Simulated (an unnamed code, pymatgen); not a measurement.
# From a powder pattern to the unit cell

Radiation: X-rays of λ = 0.1173 Å. One phase. It contains Cr and Ca.

The pattern is calculated, not measured: kinematic powder X-ray diffraction, neutral independent atoms without anomalous dispersion, Lorentz-polarisation factor of an unpolarised beam without monochromator (pymatgen; isotropic B of 0.86 Å² (Cr) and 0.97 Å² (Ca)). Listed are lines of intensity 1 or more between 0° and 10°.

```csv
2θ (°),I
1.905,2.8
2.200,100.0
3.111,73.0
3.648,1.4
3.810,25.1
4.400,11.3
4.920,29.8
5.390,20.7
6.224,5.6
6.602,10.7
6.960,6.7
7.300,5.3
7.625,1.4
7.937,3.6
8.237,6.0
9.079,3.8
9.342,2.5
9.599,1.5
9.849,1.3
```

Q: What are the crystal system, the lattice parameters and the possible space groups?

Take 1/d² = (2 sin θ/λ)² for each line. The values are whole multiples N of one number, 0.026777 Å⁻², so the metric is cubic with N = h² + k² + l².

```
2θ (°)  1/d² (Å⁻²)   N       hkl  a = d√N (Å)
 1.905     0.08034   3       111       6.1109
 2.200     0.10714   4       200       6.1102
 3.111     0.21422   8       220       6.1111
 3.648     0.29452  11       311       6.1113
 3.810     0.32125  12       222       6.1118
 4.400     0.42840  16       400       6.1113
 4.920     0.53558  20       420       6.1109
 5.390     0.64271  24       422       6.1108
 6.224     0.85678  32       440       6.1114
 6.602     0.96389  36  442, 600       6.1113
 6.960     1.07113  40       620       6.1109
 7.300     1.17819  44       622       6.1111
 7.625     1.28528  48       444       6.1111
 7.937     1.39244  52       640       6.1110
 8.237     1.49951  56       642       6.1111
 9.079     1.82107  68  820, 644       6.1107
 9.342     1.92786  72  822, 660       6.1112
 9.599     2.03514  76       662       6.1110
 9.849     2.14227  80       840       6.1109
```

Cell: a = 6.111 Å; volume 228.2 Å³.

All indices obey h, k, l all odd or all even, so the lattice is face-centred (F). The space group sets no further condition on zones or rows. Absences alone leave F23, Fm-3, F432, F-43m and Fm-3m; intensities must choose among them.

The lines alone don't give the cell's content. In the model, 4 formula units of CaCr fill the cell, 28.5 Å³ a site, density 2.68 g/cm³.

The structure behind the pattern is CaCr in Fm-3m (no. 225):

| site | atom | x | y | z |
| --- | --- | --- | --- | --- |
| 4b | Cr | 1/2 | 0 | 0 |
| 4a | Ca | 0 | 0 | 0 |

The structure is made up (other elements in a known structure type) and was relaxed with DFT (PBEsol) in that symmetry; it need not be stable.

Measured cost of the runs behind these results (CaCr), all on 4 threads of Arm Neoverse V1, shared host:

| program | run | level | atoms | k-mesh | cutoff | wall time |
| --- | --- | --- | --- | --- | --- | --- |
| pymatgen | X-ray powder pattern | – | – | – | – | 1.8 s |
| unnamed code | cell relaxation | PBEsol, spin-polarised | 2 | 8×8×8 | 420 eV | 8.5 s |

[Logs are printed without paths, hosts, clocks, repeated set-up lines and the standing remarks that a program may print on its own settings, such as how far it seeks lower states.]

[A formula made up here can match a known compound.]
